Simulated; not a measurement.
# Slab bands of 1 layer of Tl on Ag(111)

Wanted: the bands of 1 layer of Tl on Ag(111), and its levels against the vacuum.

Calculated with an electronic-structure code; plane-wave DFT, LDA, built-in PAW, in the first sound run; inputs show where later runs differ.

### 1. Starting point

The cell holds 9 atoms: 8 Ag and 1 Tl. Its edges and angles: a = 2.892 Å, b = 2.892 Å, c = 36.891 Å, α = 90.0°, β = 90.0°, γ = 60.0°. Vacuum lies along c.

### 2. Relaxation

The structure is relaxed first, because levels and dipoles at a surface follow the positions of the outer atoms.

input.yaml

```yaml
crystal:
  lattice:
    - [2.8920667351, 0.0, 0.0]
    - [1.4460333675, 2.504603262, 0.0]
    - [0.0, 0.0, 36.8909008079]
  atoms:
    - { symbol: Ag, position: [0.3333333333, 0.3333333333, 0.2439625979] }
    - { symbol: Ag, position: [0.6666666667, 0.6666666667, 0.3079719484] }
    - { symbol: Ag, position: [0.0, 0.0, 0.371981299] }
    - { symbol: Ag, position: [0.3333333333, 0.3333333333, 0.4359906495] }
    - { symbol: Ag, position: [0.6666666667, 0.6666666667, 0.5] }
    - { symbol: Ag, position: [0.0, 0.0, 0.5640093505] }
    - { symbol: Ag, position: [0.3333333333, 0.3333333333, 0.628018701] }
    - { symbol: Ag, position: [0.6666666667, 0.6666666667, 0.6920280516] }
    - { symbol: Tl, position: [0.0, 0.0, 0.7560374021] }
kpoints:
  mp_grid: { grid: [18, 18, 1] }
hamiltonian:
  xc: lda
scf:
  occupations: { method: fermi_dirac, width: 0.1 }
  convergence: { dr2_threshold: 1.0e-08 }
efield:
  axis: 3
  dipole_correction: true
  ramp_position: 0.97
  ramp_width: 0.06
relax:
  f_tol: 0.01
  max_steps: 60
  constraints: [{ sites: [2, 3, 4, 5] }]
output:
  write_potential: true
  write_density: true
  volumetric_format: npy
```

The run is started by

```sh
> dft run input.yaml --threads 4 --pin off --max-ram 12288MiB --backend cpu --events-out ev --progress --plain --runs-dir out
```

Numbers of over 12 decimals in the logs are rounded to 6 here.

The program printed:

```text
Engine: dft, aarch64-unknown-linux-gnu
Pseudopotentials: kind: paw
Pseudopotential: Ag, paw, valence charge 19, recommended cutoff 420 eV (normal), Ag.paw
Pseudopotential: Tl, paw, valence charge 13, recommended cutoff 420 eV (normal), Tl.paw
Functional definition: SPW92
  exchange = slater_x
  correlation = pw_c
Crystal: 9 atoms, lattice volume = 267.218 Å³
Basis set: ecut = 420 eV, 5211 PW (Γ)
Bands: 99, of which v1, the nominal top of the filled ones, is band 83 counted from 1 (82 counted from 0)
Symmetry: 6 space group operations
Space group: P3m1 (ITA 156), of the structure as read, at distance tolerance 6.4e-5 Å
k-points: 37 of 324 (time reversal used)
Non-local potential: Ag, projectors of the file, l = 0: 3, l = 1: 2, l = 2: 2, l = 3: 1
Non-local potential: Tl, projectors of the file, l = 0: 2, l = 1: 2, l = 2: 2, l = 3: 1
PAW form: soft (Blöchl's): semilocal exchange-correlation on the pseudo side does not see the compensation charge
PAW frozen core: Ag, regenerated for the run's functional, and the local potential with it (the file was generated under x = pbe(κ = 0.804, μ = 0.219515), c = pbe(β = 0.066725))
PAW frozen core: Tl, regenerated for the run's functional, and the local potential with it (the file was generated under x = pbe(κ = 0.804, μ = 0.219515), c = pbe(β = 0.066725))
PAW one-centre angular grid: Ag, 590 points (default); XC on 64 Gauss nodes
PAW one-centre angular grid: Tl, 590 points (default); XC on 64 Gauss nodes
Initial density: superposition of atomic densities (neutral atoms: chi_scale 0, normalization atom), corrected by the library's trained network
Initial wavefunctions: pseudopotential atomic-orbital guess
Functional: x = slater, c = lda
SCF iter   1: F=—  HF=-70810.487396 eV  |F-HF|=—  |Δ(HF+E_count)|=         —  Δρ=1.05e-2  dr2=2.21e0  ethr=1.77e-3  p=0.037 e·Å  D=2.52e-2 V/Å  ΔV_dip=-0.93 eV  dr2_dipole=1.74e0  V_vac-E_F(+/−)=3.94/4.87 eV  ⟨swp⟩=6.7  Hψ=14325  notcnv=0  defer=131
efield: sawtooth ramp at fractional position 0.9700 (set: `efield.ramp_position`, or a place that a band, a saddle search or an elastic batch's reference lends), width 0.0600; the density the first Hamiltonian is built on has a dipole p = 0.037 e·Å; the dipole correction subtracts the counter field D = 2.52e-2 V/Å, which shifts the + side's vacuum level by -0.93 eV against the − side's; the planar-averaged density in the ramp window peaks in size at 2.9e-5 e/Å³
preconditioner: auto → LDOS  [metal: Δε(μ)=0.024 eV  Ē_g=10.350 eV  σ=0.100 eV  W_gap=0.06  n_scr=46 (ndim 8)  ℏωp=22.8 eV  f_vac=0.402  D(μ)=2.41/eV (n_scr^D=14)  β→1.0]
SCF iter   2: F=—  HF=-70810.550784 eV  |F-HF|=—  |Δ(HF+E_count)|=   6.34e-2  Δρ=1.52e-2  dr2=5.15e-1  ethr=1.34e-3  p=0.028 e·Å  D=1.90e-2 V/Å  ΔV_dip=-0.70 eV  dr2_dipole=2.70e-3  V_vac-E_F(+/−)=4.20/4.90 eV  ⟨swp⟩=2.1  Hψ=6184  notcnv=0  defer=236
SCF iter   3: F=—  HF=-70810.403420 eV  |F-HF|=—  |Δ(HF+E_count)|=   1.47e-1  Δρ=3.72e-3  dr2=3.53e-2  ethr=3.12e-4  p=0.028 e·Å  D=1.87e-2 V/Å  ΔV_dip=-0.69 eV  dr2_dipole=4.16e-3  V_vac-E_F(+/−)=4.18/4.87 eV  ⟨swp⟩=2.0  Hψ=5717  notcnv=0  defer=236
SCF iter   4: F=—  HF=-70810.393247 eV  |F-HF|=—  |Δ(HF+E_count)|=   1.02e-2  Δρ=2.87e-4  dr2=2.77e-4  ethr=2.14e-5  p=0.027 e·Å  D=1.83e-2 V/Å  ΔV_dip=-0.68 eV  dr2_dipole=1.36e-5  V_vac-E_F(+/−)=4.18/4.85 eV  ⟨swp⟩=2.6  Hψ=7303  notcnv=0  defer=235
SCF iter   5: F=—  HF=-70810.393166 eV  |F-HF|=—  |Δ(HF+E_count)|=   8.09e-5  Δρ=8.16e-5  dr2=2.58e-5  ethr=1.68e-7  p=0.027 e·Å  D=1.85e-2 V/Å  ΔV_dip=-0.68 eV  dr2_dipole=6.01e-8  V_vac-E_F(+/−)=4.17/4.85 eV  ⟨swp⟩=2.4  Hψ=6123  notcnv=0  defer=235
SCF iter   6: F=—  HF=-70810.393161 eV  |F-HF|=—  |Δ(HF+E_count)|=   4.81e-6  Δρ=3.39e-5  dr2=4.62e-6  ethr=1.57e-8  p=0.027 e·Å  D=1.85e-2 V/Å  ΔV_dip=-0.68 eV  dr2_dipole=2.61e-7  V_vac-E_F(+/−)=4.17/4.85 eV  ⟨swp⟩=2.2  Hψ=6319  notcnv=0  defer=235
SCF iter   7: F=—  HF=-70810.393033 eV  |F-HF|=—  |Δ(HF+E_count)|=   1.28e-4  Δρ=1.15e-5  dr2=3.99e-7  ethr=2.80e-9  p=0.027 e·Å  D=1.86e-2 V/Å  ΔV_dip=-0.68 eV  dr2_dipole=4.85e-11  V_vac-E_F(+/−)=4.17/4.85 eV  ⟨swp⟩=2.1  Hψ=5403  notcnv=0  defer=235
SCF iter   8: F=—  HF=-70810.393033 eV  |F-HF|=—  |Δ(HF+E_count)|=   4.14e-8  Δρ=2.44e-6  dr2=2.36e-8  ethr=2.42e-10  p=0.027 e·Å  D=1.86e-2 V/Å  ΔV_dip=-0.68 eV  dr2_dipole=6.74e-10  V_vac-E_F(+/−)=4.17/4.85 eV  ⟨swp⟩=2.6  Hψ=6436  notcnv=0  defer=235
SCF iter   9: F=-70810.393033 eV  HF=-70810.393033 eV  |F-HF|=1.37e-9  |Δ(HF+E_count)|=   6.29e-9  Δρ=1.10e-6  dr2=3.99e-9  ethr=6.06e-12  p=0.027 e·Å  D=1.86e-2 V/Å  ΔV_dip=-0.68 eV  dr2_dipole=3.03e-11  V_vac-E_F(+/−)=4.16/4.85 eV  ⟨swp⟩=8.9  Hψ=23052  notcnv=0
SCF 1 converged in 9 iterations: F = -70810.393033 eV  dr2 = 3.99e-9
  greatest PAW one-centre occupation: 1.002 electrons in one spin orbital (limit 2), on the Ag atom at site 5 (counted from 0), in its partial waves of l = 0
relax step   1: F+E_penalty+E_count = -70810.39303292 eV  Δ(F+E_penalty+E_count) = +0.000e0 eV  max|allowed force component| = 1.082e0 eV/Å  Δτ_max = 0.0000 Å  (9 SCF iters, accepted)
Initial density: handed on by an earlier stage of this run
Initial wavefunctions: those handed on with the density
iter 1 solved again at ethr=5.27e-5 eV; its pass at ethr=3.10e-3 eV (dr2=8.69e-2 eV) is discarded
SCF iter   1: F=—  HF=-70810.577974 eV  |F-HF|=—  |Δ(HF+E_count)|=         —  Δρ=5.86e-3  dr2=9.28e-2  ethr=5.27e-5  p=0.027 e·Å  D=1.86e-2 V/Å  ΔV_dip=-0.68 eV  dr2_dipole=8.44e-3  V_vac-E_F(+/−)=4.15/4.84 eV  ⟨swp⟩=2.0  Hψ=15269  notcnv=0  defer=203
efield: sawtooth ramp at fractional position 0.9700 (set: `efield.ramp_position`, or a place that a band, a saddle search or an elastic batch's reference lends), width 0.0600; the density the first Hamiltonian is built on has a dipole p = 0.027 e·Å; the dipole correction subtracts the counter field D = 1.86e-2 V/Å, which shifts the + side's vacuum level by -0.68 eV against the − side's; the planar-averaged density in the ramp window peaks in size at 9.0e-7 e/Å³
preconditioner: auto → LDOS  [metal: Δε(μ)=0.029 eV  Ē_g=10.456 eV  σ=0.100 eV  W_gap=0.07  n_scr=46 (ndim 8)  ℏωp=22.8 eV  f_vac=0.402  D(μ)=2.36/eV (n_scr^D=14)  β→1.0]
SCF iter   2: F=—  HF=-70810.571234 eV  |F-HF|=—  |Δ(HF+E_count)|=   6.74e-3  Δρ=4.52e-3  dr2=1.17e-1  ethr=5.27e-5  p=0.036 e·Å  D=2.43e-2 V/Å  ΔV_dip=-0.90 eV  dr2_dipole=4.09e-3  V_vac-E_F(+/−)=3.99/4.89 eV  ⟨swp⟩=2.1  Hψ=6582  notcnv=0  defer=203
[...]
SCF iter   5: F=—  HF=-70810.566811 eV  |F-HF|=—  |Δ(HF+E_count)|=   6.10e-5  Δρ=7.82e-5  dr2=1.79e-5  ethr=1.39e-7  p=0.031 e·Å  D=2.07e-2 V/Å  ΔV_dip=-0.76 eV  dr2_dipole=8.18e-8  V_vac-E_F(+/−)=4.01/4.77 eV  ⟨swp⟩=2.0  Hψ=6161  notcnv=0  defer=229
SCF iter   6: F=—  HF=-70810.566784 eV  |F-HF|=—  |Δ(HF+E_count)|=   2.72e-5  Δρ=1.88e-5  dr2=1.05e-6  ethr=1.08e-8  p=0.030 e·Å  D=2.06e-2 V/Å  ΔV_dip=-0.76 eV  dr2_dipole=1.38e-9  V_vac-E_F(+/−)=4.01/4.77 eV  ⟨swp⟩=2.1  Hψ=5674  notcnv=0  defer=229
SCF iter   7: F=—  HF=-70810.566665 eV  |F-HF|=—  |Δ(HF+E_count)|=   1.19e-4  Δρ=3.49e-6  dr2=4.17e-8  ethr=6.39e-10  p=0.030 e·Å  D=2.06e-2 V/Å  ΔV_dip=-0.76 eV  dr2_dipole=4.95e-10  V_vac-E_F(+/−)=4.01/4.77 eV  ⟨swp⟩=2.1  Hψ=6395  notcnv=0  defer=227
SCF iter   8: F=-70810.566665 eV  HF=-70810.566665 eV  |F-HF|=4.60e-9  |Δ(HF+E_count)|=   9.52e-9  Δρ=1.56e-6  dr2=9.01e-9  ethr=6.06e-12  p=0.030 e·Å  D=2.06e-2 V/Å  ΔV_dip=-0.76 eV  dr2_dipole=1.62e-13  V_vac-E_F(+/−)=4.01/4.77 eV  ⟨swp⟩=9.1  Hψ=24256  notcnv=0
SCF 3 converged in 8 iterations: F = -70810.566665 eV  dr2 = 9.01e-9
relax step   3: F+E_penalty+E_count = -70810.56666525 eV  Δ(F+E_penalty+E_count) = -1.568e-2 eV  max|allowed force component| = 5.250e-2 eV/Å  Δτ_max = 0.1037 Å  (8 SCF iters, accepted)
SCF iter   1: F=—  HF=-70810.567473 eV  |F-HF|=—  |Δ(HF+E_count)|=         —  Δρ=4.88e-4  dr2=6.72e-4  ethr=4.00e-6  p=0.030 e·Å  D=2.06e-2 V/Å  ΔV_dip=-0.76 eV  dr2_dipole=4.06e-5  V_vac-E_F(+/−)=4.01/4.77 eV  ⟨swp⟩=3.1  Hψ=8391  notcnv=0  defer=235
efield: sawtooth ramp at fractional position 0.9700 (set: `efield.ramp_position`, or a place that a band, a saddle search or an elastic batch's reference lends), width 0.0600; the density the first Hamiltonian is built on has a dipole p = 0.030 e·Å; the dipole correction subtracts the counter field D = 2.06e-2 V/Å, which shifts the + side's vacuum level by -0.76 eV against the − side's; the planar-averaged density in the ramp window peaks in size at 8.4e-7 e/Å³
preconditioner: auto → LDOS  [metal: Δε(μ)=0.028 eV  Ē_g=10.490 eV  σ=0.100 eV  W_gap=0.07  n_scr=46 (ndim 8)  ℏωp=22.8 eV  f_vac=0.405  D(μ)=2.28/eV (n_scr^D=14)  β→1.0]
SCF iter   2: F=—  HF=-70810.567410 eV  |F-HF|=—  |Δ(HF+E_count)|=   6.30e-5  Δρ=4.05e-4  dr2=9.36e-4  ethr=4.07e-7  p=0.030 e·Å  D=2.03e-2 V/Å  ΔV_dip=-0.75 eV  dr2_dipole=1.18e-4  V_vac-E_F(+/−)=4.01/4.76 eV  ⟨swp⟩=3.0  Hψ=7516  notcnv=0  defer=235
SCF iter   3: F=—  HF=-70810.567250 eV  |F-HF|=—  |Δ(HF+E_count)|=   1.60e-4  Δρ=7.69e-5  dr2=3.85e-5  ethr=4.07e-7  p=0.030 e·Å  D=2.06e-2 V/Å  ΔV_dip=-0.76 eV  dr2_dipole=1.85e-5  V_vac-E_F(+/−)=4.01/4.77 eV  ⟨swp⟩=2.0  Hψ=5407  notcnv=0  defer=235
SCF iter   4: F=—  HF=-70810.567211 eV  |F-HF|=—  |Δ(HF+E_count)|=   3.94e-5  Δρ=8.20e-5  dr2=1.62e-5  ethr=2.33e-8  p=0.030 e·Å  D=2.06e-2 V/Å  ΔV_dip=-0.76 eV  dr2_dipole=9.23e-9  V_vac-E_F(+/−)=4.01/4.77 eV  ⟨swp⟩=2.9  Hψ=6870  notcnv=0  defer=235
SCF iter   5: F=—  HF=-70810.567219 eV  |F-HF|=—  |Δ(HF+E_count)|=   8.07e-6  Δρ=6.69e-6  dr2=1.01e-7  ethr=9.84e-9  p=0.031 e·Å  D=2.07e-2 V/Å  ΔV_dip=-0.76 eV  dr2_dipole=9.98e-9  V_vac-E_F(+/−)=4.01/4.78 eV  ⟨swp⟩=2.2  Hψ=6253  notcnv=0  defer=235
SCF iter   6: F=—  HF=-70810.567088 eV  |F-HF|=—  |Δ(HF+E_count)|=   1.31e-4  Δρ=1.87e-6  dr2=9.44e-9  ethr=6.06e-12  p=0.031 e·Å  D=2.07e-2 V/Å  ΔV_dip=-0.76 eV  dr2_dipole=4.79e-10  V_vac-E_F(+/−)=4.01/4.78 eV  ⟨swp⟩=7.4  Hψ=26195  notcnv=0
SCF iter   7: F=-70810.567088 eV  HF=-70810.567088 eV  |F-HF|=1.60e-10  |Δ(HF+E_count)|=   4.31e-9  Δρ=5.73e-7  dr2=1.30e-9  ethr=5.72e-12  p=0.031 e·Å  D=2.07e-2 V/Å  ΔV_dip=-0.76 eV  dr2_dipole=9.40e-11  V_vac-E_F(+/−)=4.01/4.78 eV  ⟨swp⟩=6.4  Hψ=21808  notcnv=0
SCF 4 converged in 7 iterations: F = -70810.567088 eV  dr2 = 1.30e-9
relax step   4: F+E_penalty+E_count = -70810.56708780 eV  Δ(F+E_penalty+E_count) = -4.226e-4 eV  max|allowed force component| = 2.340e-3 eV/Å  Δτ_max = 0.0165 Å  (7 SCF iters, accepted)
NSCF: frozen V_eff on 37 k-points
the band table was solved once a step of the walk had ended and its energy, with any forces and stress, was formed, with the checks that follow a solve (17568 applications of the Hamiltonian). They found nothing against the state; the energy, forces and stress were not computed again (output.eigenvalues in the input reference)
WARN: The output density's exchange-correlation potential varies sharply where the density is thin. Do not read a vacuum level from v_tot or v_xc, or from such a field of the output density. On a cell that repeats whose density bears no net charge and no dipole along the vacuum's axis use v_es (v_loc + v_h of the components); under efield.dipole_correction with no amplitude use v_es + v_field, which holds any externa [...]
SCF converged after 7 iterations
Free energy (F): -70810.567088 eV
Harris-Foulkes:  -70810.567088 eV  (|F-HF|=1.60e-10)
Internal energy: -70810.490531 eV  (E = F + TS)
E sigma→0 (E₀):  -70810.528809 eV
Entropy (-TS):   -0.076557 eV (-8.506 meV/atom)
Fermi energy:    8.086265 eV
Dipole field:    D = 0.020669 V/Å  (p = 0.030522 e·Å, saw-weighted, corrected)
Work function:   Φ+ = 4.0130 eV   Φ− = 4.7755 eV
Levels:          The Fermi level and band energies are counted from a zero that moves with the ramp; work functions are not
--- Per-component energies (eV) ---
  E_band       = -3308.606833
  E_kinetic    = 4558.657479
  E_local      = -442680.968370  (includes V_loc(G=0)·N_el)
  E_nonlocal   = 1013.036042
  E_hartree    = 219701.842058
  E_xc         = -1700.562792
  E_vxc        = -2022.807799  (∫ρ·V_xc dr)
  E_paw        = -40030.977753  (= ΣΔE_a)
  E_vpaw       = -3581.343356  (= ΣTr[D̂ρ^β])
  E_aug_tail   = 0.002136  (compensation charges beyond the density's cutoff)
  E_efield     = 0.000315  (sawtooth field / dipole correction)
  E_vefield    = 1.135842  (∫n·V_field dr)
  E_ewald      = 188322.823455
  E_core_change = 5.656899  (= ΣΔE_core)
  E_smearing   = -0.076557  (= −TS)
  E_closure    = -0.000000  (closes the sum)
  Σ components = -70810.567088   (vs F -70810.567088, Δ=0.00e0)
--- Forces (eV/Å), atoms counted from 1 ---
  atom   1  Ag    -0.00000000    -0.00000000     0.00234040
  atom   2  Ag    -0.00000000     0.00000000     0.00013494
  atom   3  Ag     0.00000000    -0.00000000     0.34402020
  atom   4  Ag     0.00000000     0.00000000    -0.00264140
  atom   5  Ag    -0.00000000     0.00000000    -0.00361869
  atom   6  Ag    -0.00000000     0.00000000    -0.34037187
  atom   7  Ag    -0.00000000     0.00000000    -0.00013159
  atom   8  Ag    -0.00000000     0.00000000     0.00012280
  atom   9  Tl    -0.00000000     0.00000000     0.00000583
  max |Σ_I F_I| component: 1.39e-4 eV/Å
--- Band table (eV; the first three rows and the last of 37) ---
  k-point 0: bands = [... 79 lower, 4.8139, 5.0499, 5.0499, 5.1719, 5.1719, 5.7041, 6.8163, 8.0345, ... 12 higher]
  k-point 1: bands = [... 79 lower, 4.8183, 4.9836, 5.0544, 5.1765, 5.2116, 6.0059, 7.0705, 8.2319, ... 12 higher]
  k-point 2: bands = [... 79 lower, 4.8298, 5.0508, 5.0667, 5.1890, 5.6720, 6.5557, 7.6294, 8.7510, ... 12 higher]
  k-point 36: bands = [... 79 lower, 8.7124, 11.1547, 11.1573, 11.1654, 11.3587, 11.3676, 11.3836, 11.7068, ... 12 higher]
--- Relaxed structure (4 steps of the walk, 4 accepted, 0 SCFs on fresh bases) ---
  F+E_penalty+E_count = -70810.56708780 eV   max|allowed force component| = 2.340e-3 eV/Å
  atoms:
    - { symbol: Ag, position: [0.333333, 0.333333, 0.250261] }
    - { symbol: Ag, position: [0.666667, 0.666667, 0.311013] }
    - { symbol: Ag, position: [0.0, 0.0, 0.371981] }
    - { symbol: Ag, position: [0.333333, 0.333333, 0.435991] }
    - { symbol: Ag, position: [0.666667, 0.666667, 0.500000] }
    - { symbol: Ag, position: [0.0, 0.0, 0.564009] }
    - { symbol: Ag, position: [0.333333, 0.333333, 0.625225] }
    - { symbol: Ag, position: [0.666667, 0.666667, 0.686729] }
    - { symbol: Tl, position: [2.2201017492601773e-18, -2.717425049791841e-18, 0.757862] }
```

Elapsed: 1.9 min, on 4 threads of Arm Neoverse V1, shared host; peak memory 1.2 GiB; 7.6 min of CPU time.

Relaxation path:

| step | energy less that of the first step (eV) | largest force component (eV/Å) |
| --- | --- | --- |
| 1 | 0.0000 | 1.0817 |
| 2 | -0.1580 | 0.2135 |
| 3 | -0.1736 | 0.0525 |
| 4 | -0.1741 | 0.0023 |

Forces are held to the 6 operations that the run works with; a distortion that breaks them can't arise in this run.

The atoms that moved most (Å):

| atom | dx | dy | dz | length |
| --- | --- | --- | --- | --- |
| Ag1 | 0.000 | 0.000 | 0.232 | 0.232 |
| Ag8 | 0.000 | 0.000 | -0.195 | 0.195 |
| Ag2 | 0.000 | 0.000 | 0.112 | 0.112 |
| Ag7 | 0.000 | 0.000 | -0.103 | 0.103 |
| Tl9 | 0.000 | 0.000 | 0.067 | 0.067 |

This step gave:

* energy at zero smearing: -70810.5288 eV
* work function, upper face: 4.013 eV
* work function, lower face: 4.776 eV
* dipole along the normal: 0.03052 e·Å
* step between the vacuum levels: -0.7625 eV

The relaxation took 4 steps and lowered the energy by 0.17 eV; the largest force on the free atoms ends at 0.0023 eV/Å.

The work function of the upper face is 4.01 eV.

(Part 1 of 3 ends here.)

[Logs are printed without paths, hosts, clocks, repeated set-up lines and the standing remarks that a program may print on its own settings, such as how far it seeks lower states.]

[Hosts, paths, dates, database ids (printed as entryN), source tags and the programs' standing remarks are cut or masked in the printed files.]

[Maps of the electrostatic potential energy from the program leave out the sawtooth potential of an applied field or a dipole correction, so their vacuum need not be flat; planar profiles and work functions include it.]
